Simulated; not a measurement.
# Is the response still linear at 0.4 V/Å? puckered GeSe bilayer, AA

The dipole of a slab grows in proportion to a weak field along its normal. Does the weak-field slope carry to a strong field?

**Method.** Plane waves with PAW datasets (the program's set soft_2), PBE-D3(BJ); atoms held at their relaxed places, 18 Å of vacuum, dipole correction, cell area 16.80 Å², 10×12 k-points, smearing 0.02585 eV. Without field the slab has a gap of 0.97 eV.

| run | field (V/Å) | dipole (e·Å) |
| --- | --- | --- |
| run 1 | −0.10 | −0.09801 |
| run 2 | −0.05 | −0.04901 |
| run 3 | 0.00 | 0.00000 |
| run 4 | 0.05 | 0.04902 |
| run 5 | 0.10 | 0.09800 |
| run 6 | 0.40 | ? |

**Question.** What value belongs in the row marked “?”, and how far can the other rows tell?

A least-squares line through the 5 rows shown has slope 0.980100 and intercept 0.000000; no row lies more than 0.00002 e·Å off it. A perfect conductor with that slope would be 180.95 × 0.98010 / 16.80 = 10.56 Å thick. At 0.40 it gives 0.980100 × 0.40 + 0.000000 = 0.39204 e·Å, beyond the rows fitted. Rounding and scatter of the rows alone allow about ±0.00006 e·Å there.

The run itself gives 0.39239 e·Å: a miss of +0.00035 e·Å. That is under 1 % of the induced dipole, so the response is still linear.

Caveats: Ions are held, so this is the electronic response. Of the series that stay linear within 1 %, this collection keeps about one in seven, and it keeps all that bend.

Wall times in the study that this comes from, which may hold more runs than are used here (PBE-D3(BJ), GeSe, 8 atoms, cutoff 420 eV), all on 4 threads of Intel Xeon at 2.50GHz (Skylake/Cascade Lake), shared host:

| run | k-mesh | runs | wall time |
| --- | --- | --- | --- |
| cell relaxation | 8×8×1 | 1 | 7.9 min |
| SCF, bands and DOS | 10×12×1 | 1 | 2.2 min |
| SCF and bands | 10×12×1 | 10 | 4.2 to 5.1 min each |
